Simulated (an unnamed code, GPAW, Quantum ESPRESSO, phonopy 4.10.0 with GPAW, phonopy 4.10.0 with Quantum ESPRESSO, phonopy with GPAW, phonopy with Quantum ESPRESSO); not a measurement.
## KTaTe3 (Pm-3m): modes at Γ in several programs

Wanted: relaxed cell and Γ modes of KTaTe3 (Pm-3m), from more than one program.

Program: Quantum ESPRESSO 7.5. Level of theory: DFT LDA, scalar-relativistic, plane waves, JTH PAW pseudopotentials (first level). Results are calculated unless marked as measured.

Most raw output is cut from this account.

The structure was built from a prototype and need not be the compound's stable phase.

## 1. Set-up

The structure is cubic, space group Pm-3m (No. 221). The conventional cell has a = 5.529 Å, b = 5.529 Å, c = 5.529 Å, α = 90.00°, β = 90.00°, γ = 90.00°. K has 12 Te at 3.91 Å nearest. Ta has 6 Te at 2.76 Å nearest. Nearest to Te lie 2 Ta at 2.76 Å and 4 K at 3.91 Å. Farther neighbours and most contacts between anions are not listed.

Coordinates:

```cif
data_structure
_symmetry_space_group_name_H-M 'Pm-3m'
_symmetry_Int_Tables_number 221
_cell_length_a 5.5290
_cell_length_b 5.5290
_cell_length_c 5.5290
_cell_angle_alpha 90.000
_cell_angle_beta 90.000
_cell_angle_gamma 90.000
_cell_volume 169.02
loop_
_atom_site_label
_atom_site_type_symbol
_atom_site_symmetry_multiplicity
_atom_site_Wyckoff_symbol
_atom_site_fract_x
_atom_site_fract_y
_atom_site_fract_z
_atom_site_occupancy
K1 K 1 a 0.00000 0.00000 0.00000 1
Ta1 Ta 1 b 0.50000 0.50000 0.50000 1
Te1 Te 3 c 0.50000 0.50000 0.00000 1
```

## 2. A first look

A cheap run with smearing and empty bands tells whether the crystal has a gap, which sets the smearing width and the k meshes later on.

This step: DFT PBEsol, scalar-relativistic, plane waves, PAW; PAW set soft_1 (unnamed code).

input.yaml reads:

```yaml
crystal:
  lattice:
    - [5.529, 0.0, 0.0]
    - [0.0, 5.529, 0.0]
    - [0.0, 0.0, 5.529]
  atoms:
    - { symbol: K, position: [0.0, 0.0, 0.0] }
    - { symbol: Ta, position: [0.5, 0.5, 0.5] }
    - { symbol: Te, position: [0.5, 0.5, 0.0] }
    - { symbol: Te, position: [0.5, 0.0, 0.5] }
    - { symbol: Te, position: [0.0, 0.5, 0.5] }
kpoints:
  mp_grid: { grid: [4, 4, 4] }
hamiltonian:
  xc: pbesol
  pseudopotentials: { kind: paw, paw: { folder: soft_1 }, xc_functional: pbe }
scf:
  occupations: { method: gaussian, width: 0.1 }
output:
  forces: true
  stress: true
  eigenvalues: true
```

On the command line:

```sh
$ dft run input.yaml --threads 4 --pin off --max-ram 9216MiB --backend cpu --events-out ev --progress --plain --runs-dir out
```

Run time: 2.3 s. Hardware: 4 threads of Arm Neoverse V1, shared host; peak memory 0.5 GiB.

Worked out from the results:

| Item | Value |
| --- | --- |
| pressure | -2.345 GPa |
| volume per atom | 33.80 Å³ |
| gap on the k-mesh | 0 eV |

No gap opens on this mesh, so smearing is kept; the start stands at -2.3 GPa.

## 3. The level's own cell, Quantum ESPRESSO LDA

A level has its own equilibrium cell, which is sought here; levels that aren't relaxed below take the first one's cell. Plane waves with JTH PAW potentials: the basis doesn't move with the atoms and converges with the cutoff.

This step: DFT LDA, scalar-relativistic, plane waves, JTH PAW pseudopotentials (Quantum ESPRESSO 7.5).

relax.py reads:

```python
import os
import numpy as np
from ase.io import read, write
from ase.calculators.espresso import Espresso, EspressoProfile
from ase.constraints import FixSymmetry
from ase.optimize import BFGS
from ase.filters import FrechetCellFilter

def calculator(label):
    return Espresso(profile=EspressoProfile(command='mpirun -n 4 pw.x -nk 4', pseudo_dir=os.path.abspath('pseudo')), directory=label,
                    pseudopotentials={'K': 'K.upf', 'Ta': 'Ta.upf', 'Te': 'Te.upf'}, kpts=(6, 6, 6),
                    input_data=dict(ecutwfc=54.0, ecutrho=270.0, occupations='smearing', smearing='fd', degauss=0.00735, conv_thr=1e-10,
                                    mixing_beta=0.7, electron_maxstep=200, tprnfor=True, tstress=True, disk_io='none'))

atoms = read('POSCAR')
atoms.set_constraint(FixSymmetry(atoms, symprec=1e-3))
atoms.calc = calculator('relax')
opt = BFGS(FrechetCellFilter(atoms), trajectory='relax.traj')
if not opt.run(fmax=0.002, steps=80):
    raise RuntimeError('relaxation not converged')
print('cell', atoms.cell.cellpar().round(4), 'volume per atom', round(atoms.get_volume() / len(atoms), 4))
```

POSCAR reads:

```
K  Ta Te
 1.0000000000000000
     5.5289999999999999    0.0000000000000000    0.0000000000000000
     0.0000000000000000    5.5289999999999999    0.0000000000000000
     0.0000000000000000    0.0000000000000000    5.5289999999999999
 K   Ta  Te 
   1   1   3
Direct
  0.0000000000000000  0.0000000000000000  0.0000000000000000
  0.5000000000000000  0.5000000000000000  0.5000000000000000
  0.5000000000000000  0.5000000000000000  0.0000000000000000
  0.5000000000000000  0.0000000000000000  0.5000000000000000
  0.0000000000000000  0.5000000000000000  0.5000000000000000
```

On the command line:

```sh
$ python relax.py
```

Relaxation path:

```csv
step,energy less that of the first step (eV),volume (Å³)
1,0.0000,169.02
2,-0.0199,168.01
3,-0.1172,157.27
4,-0.1182,158.27
5,-0.1182,158.20
```

```csv
"conventional cell, symmetrised",before,after,change
a (Å),5.529,5.408,-2.2 %
b (Å),5.529,5.408,-2.2 %
c (Å),5.529,5.408,-2.2 %
volume (Å³/atom),33.80,31.64,-6.4 %
```

The relaxed structure:

```
K Ta Te
1.0
     5.40843    0.00000    0.00000
     0.00000    5.40843    0.00000
     0.00000    0.00000    5.40843
K Ta Te
1 1 3
Direct
  0.00000 0.00000 0.00000
  0.50000 0.50000 0.50000
  0.50000 0.50000 0.00000
  0.50000 0.00000 0.50000
  0.00000 0.50000 0.50000
```

Numbers from this step:

```yaml
volume_per_atom: 31.64 Å³
```

The cutoff is raised for this step, since the stress converges more slowly than the forces and a low one would shrink the cell.

## 4. Displaced cells, Quantum ESPRESSO LDA (own cell)

At the zone centre all cells move alike, so single atoms of the unit cell are moved, by 0.02 Å along the few directions that symmetry leaves unlike.

forces.py reads:

```python
import os
import numpy as np
from ase.io import read, write
from ase.calculators.espresso import Espresso, EspressoProfile
from glob import glob

def calculator(label):
    return Espresso(profile=EspressoProfile(command='mpirun -n 4 pw.x -nk 4', pseudo_dir=os.path.abspath('pseudo')), directory=label,
                    pseudopotentials={'K': 'K.upf', 'Ta': 'Ta.upf', 'Te': 'Te.upf'}, kpts=(6, 6, 6),
                    input_data=dict(ecutwfc=40.0, ecutrho=200.0, occupations='smearing', smearing='fd', degauss=0.00735, conv_thr=1e-10,
                                    mixing_beta=0.7, electron_maxstep=200, tprnfor=True, tstress=False, disk_io='none'))

forces = []
for name in sorted(glob('POSCAR-*')):
    atoms = read(name, format='vasp')
    atoms.calc = calculator(name.replace('POSCAR', 'disp'))
    forces.append(atoms.get_forces())
    print(name, 'energy', round(atoms.get_potential_energy(), 6), 'eV  largest force', round(float(abs(forces[-1]).max()), 5), 'eV/A', flush=True)
np.save('forces.npy', np.array(forces))
```

POSCAR reads:

```
K  Ta Te
 1.0000000000000000
     5.4084318999999992    0.0000000000000000    0.0000000000000000
     0.0000000000000000    5.4084318999999992    0.0000000000000000
     0.0000000000000000    0.0000000000000000    5.4084318999999992
 K   Ta  Te 
   1   1   3
Direct
  0.0000000000000000  0.0000000000000000  0.0000000000000000
  0.5000000000000000  0.5000000000000000  0.5000000000000000
  0.5000000000000000  0.5000000000000000  0.0000000000000000
  0.5000000000000000  0.0000000000000000  0.5000000000000000
  0.0000000000000000  0.5000000000000000  0.5000000000000000
```

displace.py reads:

```python
import phonopy
from phonopy.interface.calculator import read_crystal_structure, write_supercells_with_displacements

cell, info = read_crystal_structure('POSCAR', interface_mode='vasp')
ph = phonopy.Phonopy(cell, supercell_matrix=[1, 1, 1], primitive_matrix='P')
ph.generate_displacements(distance=0.02)
write_supercells_with_displacements('vasp', ph.supercell, ph.supercells_with_displacements)
ph.save('phonopy_disp.yaml')
print(len(ph.supercells_with_displacements), 'displaced supercells of', len(ph.supercell), 'atoms')
```

On the command line:

```sh
$ python displace.py
$ python forces.py
```

The largest force components lie between 0.0074 and 0.17 eV/Å. The forces are taken at 40 Ry, well under the cutoff of the relaxation, so they carry a larger basis error.

## 5. From forces to phonons, Quantum ESPRESSO LDA (own cell)

Forces over shifts give the constants, symmetry fills in the rest, and the drift of the forces is removed so that the acoustic modes vanish at Γ.

phonons.py reads:

```python
import numpy as np
import phonopy

ph = phonopy.load('phonopy_disp.yaml', produce_fc=False, is_nac=False)
f = np.load('forces.npy')
ph.forces = f - f.mean(axis=1, keepdims=True)
ph.produce_force_constants()
ph.symmetrize_force_constants()
ph.run_qpoints([[0, 0, 0]])
print('THz', np.round(ph.qpoints.frequencies[0], 3))
ph.set_irreps([0, 0, 0], degeneracy_tolerance=0.05)
ph.show_irreps()
```

On the command line:

```sh
$ python phonons.py
```

Numbers from this step:

| Item | Value |
| --- | --- |
| highest optical zone-centre mode (no LO-TO term) | 187.5 cm⁻¹ |
| lowest optical zone-centre mode | -14.47 cm⁻¹ |

No LO-TO term; unit eigenvectors of the mass-weighted matrix. The modes at Γ (shares of kinetic energy by element, %) (negative means imaginary):

```csv
mode,frequency (cm⁻¹),symmetry,K %,Ta %,Te %
1,-14.5,T1u,12,48,40
2,-14.5,T1u,12,48,40
3,-14.5,T1u,12,48,40
4,0.0,T1u,6,30,64
5,0.0,T1u,6,30,63
6,0.0,T1u,6,30,64
7,24.0,T2u,0,0,100
8,24.0,T2u,0,0,100
9,24.0,T2u,0,0,100
10,56.5,T1u,81,1,17
11,56.5,T1u,81,1,17
12,56.5,T1u,81,1,17
13,187.5,T1u,0,21,79
14,187.5,T1u,0,21,79
15,187.5,T1u,0,21,79
```

Displacements in mode 1 (-14.5 cm⁻¹), the largest set to 1:
```
K1   0.32 -1.00  0.17
Ta2 -0.29  0.92 -0.16
Te3  0.21 -0.67 -0.06
Te4  0.21  0.34  0.12
Te5 -0.11 -0.67  0.12
```

Displacements in mode 13 (187.5 cm⁻¹), the largest set to 1:
```
K1   0.00  0.00  0.02
Ta2  0.00  0.00 -0.45
Te3  0.00  0.00  1.00
Te4  0.00  0.00 -0.19
Te5  0.00  0.00 -0.19
```

The lowest optical mode at Γ is imaginary, 14i cm⁻¹.

## 6. The level's own cell, GPAW LDA

A level has its own equilibrium cell, which is sought here; levels that aren't relaxed below take the first one's cell. Plane waves don't move with the atoms and converge with the cutoff; the PAW setups add fixed atomic parts.

This step: DFT LDA, scalar-relativistic, plane waves, GPAW PAW setups (GPAW 26.7.0).

relax.py reads:

```python
import os
import numpy as np
from ase.io import read, write
from gpaw import GPAW, PW, FermiDirac
from ase.constraints import FixSymmetry
from ase.optimize import BFGS
from ase.filters import FrechetCellFilter

def calculator(label):
    return GPAW(mode=PW(650), xc='LDA', kpts={'size': (8, 8, 8), 'gamma': True}, occupations=FermiDirac(0.1),
                convergence={'forces': 1e-4, 'density': 1e-7}, maxiter=200, txt=label + '.txt')

atoms = read('POSCAR')
atoms.set_constraint(FixSymmetry(atoms, symprec=1e-3))
atoms.calc = calculator('relax')
opt = BFGS(FrechetCellFilter(atoms), trajectory='relax.traj')
if not opt.run(fmax=0.002, steps=80):
    raise RuntimeError('relaxation not converged')
print('cell', atoms.cell.cellpar().round(4), 'volume per atom', round(atoms.get_volume() / len(atoms), 4))
```

POSCAR is that of step 4.

On the command line:

```sh
$ mpirun -n 4 gpaw python relax.py
```

Step by step:

```csv
step,energy less that of the first step (eV),volume (Å³)
1,0.0000,158.20
2,-0.0006,158.04
3,-0.0030,156.55
```

```csv
"conventional cell, symmetrised",before,after,change
a (Å),5.408,5.390,-0.3 %
b (Å),5.408,5.390,-0.3 %
c (Å),5.408,5.390,-0.3 %
volume (Å³/atom),31.64,31.31,-1.0 %
```

Final coordinates:

```xyz
5
Lattice="5.3895 0.0000 0.0000 0.0000 5.3895 0.0000 0.0000 0.0000 5.3895" Properties=species:S:1:pos:R:3 pbc="T T T"
K     0.0000    0.0000    0.0000
Ta    2.6948    2.6948    2.6948
Te    2.6948    2.6948    0.0000
Te    2.6948    0.0000    2.6948
Te    0.0000    2.6948    2.6948
```

Numbers from this step:

```
volume per atom : 31.31 Å³
```

Its volume is 1.0 % below that of the first level. The cutoff is raised for this step, since the stress converges more slowly than the forces and a low one would shrink the cell.

## 7. Forces on displaced atoms, GPAW LDA (own cell)

forces.py reads:

```python
import os
import numpy as np
from ase.io import read, write
from gpaw import GPAW, PW, FermiDirac
from glob import glob
from ase.parallel import parprint, world

def calculator(label):
    return GPAW(mode=PW(500), xc='LDA', kpts={'size': (8, 8, 8), 'gamma': True}, occupations=FermiDirac(0.1),
                convergence={'forces': 1e-4, 'density': 1e-7}, maxiter=200, txt=label + '.txt')

forces = []
for name in sorted(glob('POSCAR-*')):
    atoms = read(name, format='vasp')
    atoms.calc = calculator(name.replace('POSCAR', 'disp'))
    forces.append(atoms.get_forces())
    parprint(name, 'energy', round(atoms.get_potential_energy(), 6), 'eV  largest force', round(float(abs(forces[-1]).max()), 5), 'eV/A', flush=True)
if world.rank == 0:
    np.save('forces.npy', np.array(forces))
```

POSCAR reads:

```
K  Ta Te
 1.0000000000000000
     5.3895169000000012    0.0000000000000000    0.0000000000000000
     0.0000000000000000    5.3895169000000012    0.0000000000000000
     0.0000000000000000    0.0000000000000000    5.3895169000000012
 K   Ta  Te 
   1   1   3
Direct
  0.0000000000000000  0.0000000000000000  0.0000000000000000
  0.4999999999999999  0.4999999999999999  0.4999999999999999
  0.4999999999999999  0.4999999999999999  0.0000000000000000
  0.4999999999999999  0.0000000000000000  0.4999999999999999
  0.0000000000000000  0.4999999999999999  0.4999999999999999
```

displace.py is that of step 4.

On the command line:

```sh
$ python displace.py
$ mpirun -n 4 gpaw python forces.py
```

Numbers from this step:

| Item | Value |
| --- | --- |
| net force left over, by displaced cell | 3.00e-5, 0, 0 eV/Å |

The largest force components lie between 0.0081 and 0.18 eV/Å.

## 8. From forces to phonons, GPAW LDA (own cell)

phonons.py is that of step 5.

On the command line:

```sh
$ python phonons.py
```

Numbers from this step:

```
highest optical zone-centre mode (no LO-TO term) : 189.9 cm⁻¹
lowest optical zone-centre mode                  : 15.4 cm⁻¹
```

No LO-TO term; unit eigenvectors of the mass-weighted matrix. The modes at Γ (shares of kinetic energy by element, %):

```csv
mode,frequency (cm⁻¹),symmetry,K %,Ta %,Te %
1,0.0,T1u,6,30,63
2,0.0,T1u,6,30,64
3,0.0,T1u,6,30,64
4,15.4,T1u,17,45,38
5,15.4,T1u,17,45,38
6,15.4,T1u,17,45,38
7,32.1,T2u,0,0,100
8,32.1,T2u,0,0,100
9,32.1,T2u,0,0,100
10,60.0,T1u,77,3,21
11,60.0,T1u,77,3,21
12,60.0,T1u,77,3,21
13,189.9,T1u,0,22,78
14,189.9,T1u,0,22,78
15,189.9,T1u,0,22,78
```

Displacements in mode 6 (15.4 cm⁻¹), the largest set to 1:
```
K1   0.33  0.01 -1.00
Ta2 -0.26 -0.01  0.77
Te3  0.18  0.01  0.32
Te4  0.18  0.00 -0.55
Te5 -0.11  0.01 -0.55
```

Displacements in mode 13 (189.9 cm⁻¹), the largest set to 1:
```
K1   0.00  0.00  0.02
Ta2  0.00 -0.06 -0.46
Te3  0.00 -0.02  1.00
Te4  0.00  0.13 -0.18
Te5  0.00 -0.02 -0.18
```

The highest optical mode goes from 187.5 cm⁻¹ in the first level to 189.9 cm⁻¹, in a cell 1.0 % smaller, which alone would push it that way. The imaginary modes of the first level are gone.

## 9. Side by side: Quantum ESPRESSO LDA JTH PAW 40 (own cell) and GPAW LDA 500 (own cell)

Both runs label their modes, so like is set beside like.

Worked out from the results:

```
root-mean-square difference : 15.62 cm⁻¹
largest difference          : 29.87 cm⁻¹
```

Optical modes, paired by symmetry label. Frequencies side by side, by row:

```csv
q (reciprocal lattice),mode,Quantum ESPRESSO LDA JTH PAW 40 (own cell) (cm⁻¹),GPAW LDA 500 (own cell) (cm⁻¹)
0 0 0,1,-14.47,15.4
0 0 0,2,-14.47,15.4
0 0 0,3,-14.47,15.4
0 0 0,7,23.97,32.11
0 0 0,8,23.97,32.11
0 0 0,9,23.97,32.11
0 0 0,10,56.54,59.96
0 0 0,11,56.54,59.96
0 0 0,12,56.54,59.96
0 0 0,13,187.5,189.9
0 0 0,14,187.5,189.9
0 0 0,15,187.5,189.9
```

The largest difference on the solved modes is 29.9 cm⁻¹, 16 % of the first level's highest frequency, on a mode that goes from 14i to 15 cm⁻¹.

[end of part 1 of 2]

[Host names and launcher messages were left out of these logs when they were recorded.]

[Logs are printed without paths, hosts, clocks, repeated set-up lines and the standing remarks that a program may print on its own settings, such as how far it seeks lower states.]

[Hosts, paths, dates, database ids (printed as entryN), source tags and the programs' standing remarks are cut or masked in the printed files.]
